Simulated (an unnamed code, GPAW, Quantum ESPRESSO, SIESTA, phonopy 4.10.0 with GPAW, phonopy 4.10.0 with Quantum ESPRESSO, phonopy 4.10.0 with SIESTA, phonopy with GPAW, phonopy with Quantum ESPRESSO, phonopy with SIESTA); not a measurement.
**ScBe3 (Pm-3m): modes at Γ in several programs**

Is this structure of ScBe3 (Pm-3m) stable at the zone centre, and do the programs agree?

Program: Quantum ESPRESSO 7.5. Level of theory: DFT LDA, scalar-relativistic, plane waves, JTH PAW pseudopotentials (first level). Results are calculated unless marked as measured.

Report form: the programs' logs are mostly left out.

The structure was built from a prototype and need not be the compound's stable phase.

## (1) Set-up

Symmetry: Pm-3m, No. 221, cubic system. The conventional cell has a = 3.610 Å, b = 3.610 Å, c = 3.610 Å, α = 90.00°, β = 90.00°, γ = 90.00°. Sc has 12 Be at 2.55 Å nearest. Nearest to Be lie 4 Sc at 2.55 Å and 8 Be at 2.55 Å. Farther neighbours are not listed.

## (2) A first look

A cheap run with smearing and empty bands tells whether the crystal has a gap, which sets the smearing width and the k meshes later on.

This step: DFT LDA, scalar-relativistic, plane waves, PAW; PAW set soft_1 (unnamed code).

File input.yaml:

```yaml
crystal:
  lattice:
    - [3.60984957, 0.0, 0.0]
    - [0.0, 3.60984957, 0.0]
    - [0.0, 0.0, 3.60984957]
  atoms:
    - { symbol: Sc, position: [0.0, 0.0, 0.0] }
    - { symbol: Be, position: [0.0, 0.5, 0.5] }
    - { symbol: Be, position: [0.5, 0.0, 0.5] }
    - { symbol: Be, position: [0.5, 0.5, 0.0] }
kpoints:
  mp_grid: { grid: [6, 6, 6] }
hamiltonian:
  xc: lda
  pseudopotentials: { kind: paw, paw: { folder: soft_1 }, xc_functional: pbe }
scf:
  occupations: { method: gaussian, width: 0.1 }
output:
  forces: true
  stress: true
  eigenvalues: true
```

Run with:

```sh
$ dft run input.yaml --threads 4 --pin off --max-ram 9216MiB --backend cpu --events-out ev --progress --plain --runs-dir out
```

The job ended after 0.67 s (4 threads of Arm Neoverse N1, shared host; peak memory 0.28 GiB).

Worked out from the results:

| Property | Result |
| --- | --- |
| pressure | 3.079 GPa |
| volume per atom | 11.76 Å³ |
| gap on the k-mesh | 0 eV |

No gap opens on this mesh, so smearing is kept; the start stands at 3.1 GPa.

## (3) Relaxing the cell, Quantum ESPRESSO LDA

A level has its own equilibrium cell, which is sought here; levels that aren't relaxed below take the first one's cell. Plane waves with JTH PAW potentials: the basis doesn't move with the atoms and converges with the cutoff.

This step: DFT LDA, scalar-relativistic, plane waves, JTH PAW pseudopotentials (Quantum ESPRESSO 7.5).

File relax.py:

```python
import os
import numpy as np
from ase.io import read, write
from ase.calculators.espresso import Espresso, EspressoProfile
from ase.constraints import FixSymmetry
from ase.optimize import BFGS
from ase.filters import FrechetCellFilter

def calculator(label):
    return Espresso(profile=EspressoProfile(command='mpirun -n 4 pw.x -nk 4', pseudo_dir=os.path.abspath('pseudo')), directory=label,
                    pseudopotentials={'Sc': 'Sc.upf', 'Be': 'Be.upf'}, kpts=(12, 12, 12),
                    input_data=dict(ecutwfc=68.0, ecutrho=340.0, occupations='smearing', smearing='fd', degauss=0.00735, conv_thr=1e-10,
                                    mixing_beta=0.7, electron_maxstep=200, tprnfor=True, tstress=True, disk_io='none'))

atoms = read('POSCAR')
atoms.set_constraint(FixSymmetry(atoms, symprec=1e-3))
atoms.calc = calculator('relax')
opt = BFGS(FrechetCellFilter(atoms), trajectory='relax.traj')
if not opt.run(fmax=0.002, steps=80):
    raise RuntimeError('relaxation not converged')
print('cell', atoms.cell.cellpar().round(4), 'volume per atom', round(atoms.get_volume() / len(atoms), 4))
```

File POSCAR:

```
Sc Be
 1.0000000000000000
     3.6098495700000002    0.0000000000000000    0.0000000000000000
     0.0000000000000000    3.6098495700000002    0.0000000000000000
     0.0000000000000000    0.0000000000000000    3.6098495700000002
 Sc  Be 
   1   3
Direct
  0.0000000000000000  0.0000000000000000  0.0000000000000000
  0.0000000000000000  0.4999999999999999  0.4999999999999999
  0.4999999999999999  0.0000000000000000  0.4999999999999999
  0.4999999999999999  0.4999999999999999  0.0000000000000000
```

Run with:

```sh
$ python relax.py
```

Step by step:

```
step  energy less that of the first step (eV)  volume (Å³)
   1                                   0.0000        47.04
   2                                  -0.0021        47.15
   3                                  -0.0141        48.41
   4                                  -0.0141        48.45
```

```csv
"conventional cell, symmetrised",before,after,change
a (Å),3.610,3.646,+1.0 %
b (Å),3.610,3.646,+1.0 %
c (Å),3.610,3.646,+1.0 %
volume (Å³/atom),11.76,12.11,+3.0 %
```

Final coordinates:

```xyz
4
Lattice="3.6456 0.0000 0.0000 0.0000 3.6456 0.0000 0.0000 0.0000 3.6456" Properties=species:S:1:pos:R:3 pbc="T T T"
Sc    0.0000    0.0000    0.0000
Be    0.0000    1.8228    1.8228
Be    1.8228    0.0000    1.8228
Be    1.8228    1.8228    0.0000
```

Numbers from this step:

```
volume per atom : 12.11 Å³
```

The cutoff is raised for this step, since the stress converges more slowly than the forces and a low one would shrink the cell.

## (4) Forces on displaced atoms, Quantum ESPRESSO LDA (own cell)

At the zone centre all cells move alike, so single atoms of the unit cell are moved, by 0.02 Å along the few directions that symmetry leaves unlike.

File forces.py:

```python
import os
import numpy as np
from ase.io import read, write
from ase.calculators.espresso import Espresso, EspressoProfile
from glob import glob

def calculator(label):
    return Espresso(profile=EspressoProfile(command='mpirun -n 4 pw.x -nk 4', pseudo_dir=os.path.abspath('pseudo')), directory=label,
                    pseudopotentials={'Sc': 'Sc.upf', 'Be': 'Be.upf'}, kpts=(12, 12, 12),
                    input_data=dict(ecutwfc=50.0, ecutrho=250.0, occupations='smearing', smearing='fd', degauss=0.00735, conv_thr=1e-10,
                                    mixing_beta=0.7, electron_maxstep=200, tprnfor=True, tstress=False, disk_io='none'))

forces = []
for name in sorted(glob('POSCAR-*')):
    atoms = read(name, format='vasp')
    atoms.calc = calculator(name.replace('POSCAR', 'disp'))
    forces.append(atoms.get_forces())
    print(name, 'energy', round(atoms.get_potential_energy(), 6), 'eV  largest force', round(float(abs(forces[-1]).max()), 5), 'eV/A', flush=True)
np.save('forces.npy', np.array(forces))
```

File POSCAR:

```
Sc Be
 1.0000000000000000
     3.6455669000000017    0.0000000000000000    0.0000000000000000
     0.0000000000000000    3.6455669000000017    0.0000000000000000
     0.0000000000000000    0.0000000000000000    3.6455669000000017
 Sc  Be 
   1   3
Direct
  0.0000000000000000  0.0000000000000000  0.0000000000000000
  0.0000000000000000  0.5000000000000000  0.5000000000000000
  0.5000000000000000  0.0000000000000000  0.5000000000000000
  0.5000000000000000  0.5000000000000000  0.0000000000000000
```

File displace.py:

```python
import phonopy
from phonopy.interface.calculator import read_crystal_structure, write_supercells_with_displacements

cell, info = read_crystal_structure('POSCAR', interface_mode='vasp')
ph = phonopy.Phonopy(cell, supercell_matrix=[1, 1, 1], primitive_matrix='P')
ph.generate_displacements(distance=0.02)
write_supercells_with_displacements('vasp', ph.supercell, ph.supercells_with_displacements)
ph.save('phonopy_disp.yaml')
print(len(ph.supercells_with_displacements), 'displaced supercells of', len(ph.supercell), 'atoms')
```

Run with:

```sh
$ python displace.py
$ python forces.py
```

The largest force components lie between 0.075 and 0.23 eV/Å. The forces are taken at 50 Ry, well under the cutoff of the relaxation, so they carry a larger basis error.

## (5) Force constants by phonopy, Quantum ESPRESSO LDA (own cell)

Forces over shifts give the constants, symmetry fills in the rest, and the drift of the forces is removed so that the acoustic modes vanish at Γ.

File phonons.py:

```python
import numpy as np
import phonopy

ph = phonopy.load('phonopy_disp.yaml', produce_fc=False, is_nac=False)
f = np.load('forces.npy')
ph.forces = f - f.mean(axis=1, keepdims=True)
ph.produce_force_constants()
ph.symmetrize_force_constants()
ph.run_qpoints([[0, 0, 0]])
print('THz', np.round(ph.qpoints.frequencies[0], 3))
ph.set_irreps([0, 0, 0], degeneracy_tolerance=0.05)
ph.show_irreps()
```

Run with:

```sh
$ python phonons.py
```

Numbers from this step:

- highest optical zone-centre mode (no LO-TO term): 459.3 cm⁻¹
- lowest optical zone-centre mode: -41.44 cm⁻¹

No LO-TO term; unit eigenvectors of the mass-weighted matrix. The modes at Γ (shares of kinetic energy by element, %) (negative means imaginary):

```
mode  frequency (cm⁻¹)  symmetry  Sc %  Be %
   1             -41.4       T1u     4    96
   2             -41.4       T1u     4    96
   3             -41.4       T1u     4    96
   4               0.0       T1u    62    38
   5               0.0       T1u    62    38
   6               0.0       T1u    62    38
   7             428.6       T2u     0   100
   8             428.6       T2u     0   100
   9             428.6       T2u     0   100
  10             459.3       T1u    33    67
  11             459.3       T1u    33    67
  12             459.3       T1u    33    67
```

Displacements in mode 1 (-41.4 cm⁻¹), the largest set to 1:
```
Sc1  0.00  0.02 -0.10
Be2  0.00  0.05 -0.25
Be3  0.00 -0.18 -0.25
Be4  0.00  0.05  1.00
```

Displacements in mode 11 (459.3 cm⁻¹), the largest set to 1:
```
Sc1  0.00  0.00  0.46
Be2  0.00  0.00 -1.00
Be3  0.00  0.00 -1.00
Be4  0.00  0.00 -0.28
```

The lowest optical mode at Γ is imaginary, 41i cm⁻¹.

## (6) Forces on displaced atoms, GPAW LDA

Plane waves don't move with the atoms and converge with the cutoff; the PAW setups add fixed atomic parts.

This step: DFT LDA, scalar-relativistic, plane waves, GPAW PAW setups (GPAW 26.7.0).

File forces.py:

```python
import os
import numpy as np
from ase.io import read, write
from gpaw import GPAW, PW, FermiDirac
from glob import glob
from ase.parallel import parprint, world

def calculator(label):
    return GPAW(mode=PW(650), xc='LDA', kpts={'size': (12, 12, 12), 'gamma': True}, occupations=FermiDirac(0.1),
                convergence={'forces': 1e-4, 'density': 1e-7}, maxiter=200, txt=label + '.txt')

forces = []
for name in sorted(glob('POSCAR-*')):
    atoms = read(name, format='vasp')
    atoms.calc = calculator(name.replace('POSCAR', 'disp'))
    forces.append(atoms.get_forces())
    parprint(name, 'energy', round(atoms.get_potential_energy(), 6), 'eV  largest force', round(float(abs(forces[-1]).max()), 5), 'eV/A', flush=True)
if world.rank == 0:
    np.save('forces.npy', np.array(forces))
```

POSCAR is that of step 4.

displace.py is that of step 4.

Run with:

```sh
$ python displace.py
$ mpirun -n 4 gpaw python forces.py
```

Hardware: 4 MPI ranks.

Worked out from the results:

* net force left over, by displaced cell: 0, 0 eV/Å

The largest force components lie between 0.074 and 0.23 eV/Å.

## (7) Force constants by phonopy, GPAW LDA

phonons.py is that of step 5.

Run with:

```sh
$ python phonons.py
```

Worked out from the results:

- highest optical zone-centre mode (no LO-TO term): 458.6 cm⁻¹
- lowest optical zone-centre mode: -29.84 cm⁻¹

No LO-TO term; unit eigenvectors of the mass-weighted matrix. The modes at Γ (shares of kinetic energy by element, %) (negative means imaginary):

```csv
mode,frequency (cm⁻¹),symmetry,Sc %,Be %
1,-29.8,T1u,4,96
2,-29.8,T1u,4,96
3,-29.8,T1u,4,96
4,0.0,T1u,62,38
5,0.0,T1u,62,38
6,0.0,T1u,62,38
7,427.4,T2u,0,100
8,427.4,T2u,0,100
9,427.4,T2u,0,100
10,458.6,T1u,33,67
11,458.6,T1u,33,67
12,458.6,T1u,33,67
```

The highest optical mode goes from 459.3 cm⁻¹ in the first level to 458.6 cm⁻¹ in the same cell.

## (8) Side by side: Quantum ESPRESSO LDA JTH PAW 50 (own cell) and GPAW LDA 650

Both runs label their modes, so like is set beside like.

Numbers from this step:

- root-mean-square difference: 6.74 cm⁻¹
- largest difference: 11.6 cm⁻¹

Optical modes, paired by symmetry label. Frequencies side by side, by row:

| q (reciprocal lattice) | mode | Quantum ESPRESSO LDA JTH PAW 50 (own cell) (cm⁻¹) | GPAW LDA 650 (cm⁻¹) |
| --- | --- | --- | --- |
| 0 0 0 | 1 | -41.44 | -29.84 |
| 0 0 0 | 2 | -41.44 | -29.84 |
| 0 0 0 | 3 | -41.44 | -29.84 |
| 0 0 0 | 7 | 428.6 | 427.4 |
| 0 0 0 | 8 | 428.6 | 427.4 |
| 0 0 0 | 9 | 428.6 | 427.4 |
| 0 0 0 | 10 | 459.3 | 458.6 |
| 0 0 0 | 11 | 459.3 | 458.6 |
| 0 0 0 | 12 | 459.3 | 458.6 |

The largest difference on the solved modes is 11.6 cm⁻¹, 2.5 % of the first level's highest frequency, on a mode that goes from 41i to 30i cm⁻¹.

## (9) Forces on displaced atoms, SIESTA LDA DZP

Strictly confined atomic orbitals (DZP) keep the basis small; forces then carry an error of the basis and a ripple from the real-space grid.

This step: DFT LDA, numerical atomic orbitals (DZP), PseudoDojo norm-conserving pseudopotentials converted to PSML (SIESTA 5.4.2).

File forces.py:

```python
import os
import numpy as np
from ase.io import read, write
from ase.units import Rydberg
from ase.calculators.siesta import Siesta
from ase.calculators.siesta.parameters import Species
from glob import glob

def calculator(label):
    return Siesta(label='siesta', directory=label, command='mpirun -n 4 siesta < PREFIX.fdf > PREFIX.out', xc='PW92', basis_set='DZP',
                  energy_shift=0.02 * Rydberg, mesh_cutoff=800 * Rydberg, spin='non-polarized', pseudo_path=os.path.abspath('pseudo'), symlink_pseudos=True,
                  species=[Species(symbol=e, basis_set='DZP', pseudopotential=e + '.psml') for e in ['Sc', 'Be']],
                  fdf_arguments={'kgrid.MonkhorstPack': ['12 0 0 0.0', '0 12 0 0.0', '0 0 12 0.0'], 'SCF.DM.Tolerance': 1e-6, 'MaxSCFIterations': 200, 'SCF.MustConverge': True,
                                 'ElectronicTemperature': '0.1 eV', 'SCF.Mixer.Weight': 0.2, 'SCF.Mixer.History': 8, 'Diag.ParallelOverK': True, 'PAO.Polarization.NonPerturbative': True,
                                 'Grid.CellSampling': ['0.5 0.5 0.0', '0.5 0.0 0.5', '0.0 0.5 0.5']})

forces = []
for name in sorted(glob('POSCAR-*')):
    atoms = read(name, format='vasp')
    atoms.calc = calculator(name.replace('POSCAR', 'disp'))
    forces.append(atoms.get_forces())
    print(name, 'energy', round(atoms.get_potential_energy(), 6), 'eV  largest force', round(float(abs(forces[-1]).max()), 5), 'eV/A', flush=True)
np.save('forces.npy', np.array(forces))
```

POSCAR is that of step 6.

displace.py is that of step 6.

Run with:

```sh
$ python displace.py
$ python forces.py
```

Worked out from the results:

```
net force left over, by displaced cell : 4.40e-4, 8.00e-5 eV/Å
```

The largest force components lie between 0.069 and 0.21 eV/Å.

## (10) From forces to phonons, SIESTA LDA DZP

phonons.py is that of step 7.

Run with:

```sh
$ python phonons.py
```

Worked out from the results:

| Item | Value |
| --- | --- |
| highest optical zone-centre mode (no LO-TO term) | 436.3 cm⁻¹ |
| lowest optical zone-centre mode | -218.6 cm⁻¹ |

No LO-TO term; unit eigenvectors of the mass-weighted matrix. Modes at Γ, with each element's share of the kinetic energy (negative means imaginary):

```
mode  frequency (cm⁻¹)  symmetry  Sc %  Be %
   1            -218.6       T1u     4    96
   2            -218.6       T1u     4    96
   3            -218.6       T1u     4    96
   4               0.0       T1u    62    38
   5               0.0       T1u    62    38
   6               0.0       T1u    62    38
   7             423.1       T2u     0   100
   8             423.1       T2u     0   100
   9             423.1       T2u     0   100
  10             436.3       T1u    34    66
  11             436.3       T1u    34    66
  12             436.3       T1u    34    66
```

Displacements in mode 2 (-218.6 cm⁻¹), the largest set to 1:
```
Sc1  0.00 -0.09  0.03
Be2  0.00 -0.26  0.07
Be3  0.00  1.00  0.07
Be4  0.00 -0.26 -0.27
```

Displacements in mode 11 (436.3 cm⁻¹), the largest set to 1:
```
Sc1  0.00  0.46  0.09
Be2  0.00 -1.00 -0.18
Be3  0.00 -0.31 -0.18
Be4  0.00 -1.00 -0.06
```

The highest optical mode goes from 459 cm⁻¹ in the first level to 436 cm⁻¹ in the same cell.

## (11) The two compared: Quantum ESPRESSO LDA JTH PAW 50 (own cell) and SIESTA LDA DZP

Numbers from this step:

| Property | Result |
| --- | --- |
| root-mean-square difference | 103.2 cm⁻¹ |
| largest difference | 177.1 cm⁻¹ |

Optical modes, paired by symmetry label. Frequencies side by side, by row:

| q (reciprocal lattice) | mode | Quantum ESPRESSO LDA JTH PAW 50 (own cell) (cm⁻¹) | SIESTA LDA DZP (cm⁻¹) |
| --- | --- | --- | --- |
| 0 0 0 | 1 | -41.44 | -218.6 |
| 0 0 0 | 2 | -41.44 | -218.6 |
| 0 0 0 | 3 | -41.44 | -218.6 |
| 0 0 0 | 7 | 428.6 | 423.1 |
| 0 0 0 | 8 | 428.6 | 423.1 |
| 0 0 0 | 9 | 428.6 | 423.1 |
| 0 0 0 | 10 | 459.3 | 436.3 |
| 0 0 0 | 11 | 459.3 | 436.3 |
| 0 0 0 | 12 | 459.3 | 436.3 |

The largest difference on the solved modes is 177.1 cm⁻¹, 39 % of the first level's highest frequency, on a mode that goes from 41i to 219i cm⁻¹.

## (12) Forces on displaced atoms, GPAW LDA dzp

Atomic orbitals (dzp) on a grid make a smaller and less complete basis than plane waves.

This step: DFT LDA, scalar-relativistic, numerical atomic orbitals (dzp), GPAW PAW setups (GPAW 26.7.0).

File forces.py:

```python
import os
import numpy as np
from ase.io import read, write
from gpaw import GPAW, FermiDirac
from glob import glob
from ase.parallel import parprint, world

def calculator(label):
    return GPAW(mode='lcao', basis='dzp', h=0.14, xc='LDA', kpts={'size': (12, 12, 12), 'gamma': True},
                occupations=FermiDirac(0.1), convergence={'density': 1e-7}, maxiter=200, txt=label + '.txt')

forces = []
for name in sorted(glob('POSCAR-*')):
    atoms = read(name, format='vasp')
    atoms.calc = calculator(name.replace('POSCAR', 'disp'))
    forces.append(atoms.get_forces())
    parprint(name, 'energy', round(atoms.get_potential_energy(), 6), 'eV  largest force', round(float(abs(forces[-1]).max()), 5), 'eV/A', flush=True)
if world.rank == 0:
    np.save('forces.npy', np.array(forces))
```

POSCAR is that of step 9.

displace.py is that of step 9.

Run with:

```sh
$ python displace.py
$ mpirun -n 4 gpaw python forces.py
```

The run was cut off at its time limit.

The time allotted to this level ran out, so this level gives no phonons.

## (13) The ladder

Results are set side by side.

Optical modes at the zone centre, no LO-TO term. Levels:

```
                                     level  volume (Å³/atom)  highest (cm⁻¹)  median (cm⁻¹)  lowest optical (cm⁻¹)  imaginary modes
Quantum ESPRESSO LDA JTH PAW 50 (own cell)             12.11           459.3          428.6                  -41.4                3
                              GPAW LDA 650             12.11           458.6          427.4                  -29.8                3
                            SIESTA LDA DZP             12.11           436.3          423.1                 -218.6                3
```

The highest mode spans 436.3 to 459.3 cm⁻¹ over the rows.

## (14) Results

```yaml
space_group_after_relaxation: Pm-3m
highest_and_lowest_optical_mode_quantum_espresso_lda_jth_paw_50_own_cell: 459 and -41 cm⁻¹
highest_and_lowest_optical_mode_gpaw_lda_650: 459 and -30 cm⁻¹
highest_and_lowest_optical_mode_siesta_lda_dzp: 436 and -219 cm⁻¹
highest_optical_zone_centre_mode_no_lo_to_term_first_level: 459.3 cm⁻¹
```

In words: With Quantum ESPRESSO LDA the optical modes of ScBe3 at the zone centre run from 41i to 459 cm⁻¹, so the structure is a saddle point at this level. In the first level's cell, GPAW LDA 650 misses Quantum ESPRESSO LDA JTH PAW 50 by 1.5 %, and SIESTA LDA DZP, the farthest, misses it by 22 % of its highest frequency (root mean square). GPAW LDA 650 and SIESTA LDA DZP stand 24 % apart by the same measure. Imaginary modes count as negative numbers here; near zero a small change of the force constants moves a frequency far, so these shares overstate differences in soft modes and another measure could rank the levels otherwise. No phonons were obtained from GPAW LDA dzp. Every level has imaginary modes at the zone centre, so this structure is a saddle point. These are harmonic frequencies at zero temperature: anharmonic shifts and linewidths and thermal expansion are left out. In a metal the frequencies hang on the k mesh and the smearing, most of all near Kohn anomalies. The runs are without spin polarisation, although the cell has an odd electron count or an open d or f shell, so a magnetic state was not tested. The unnamed code's run uses PAW files made for PBE under another functional. The structure is a hypothetical one, built on a prototype. The electrons are smeared by 0.1 eV in the forces, which acts like an electron temperature; in a metal or semimetal, modes can move by several per cent with it and with the k mesh.

[Host names and launcher messages were left out of these logs when they were recorded.]

[Logs are printed without paths, hosts, clocks, repeated set-up lines and the standing remarks that a program may print on its own settings, such as how far it seeks lower states.]

[Hosts, paths, dates, database ids (printed as entryN), source tags and the programs' standing remarks are cut or masked in the printed files.]
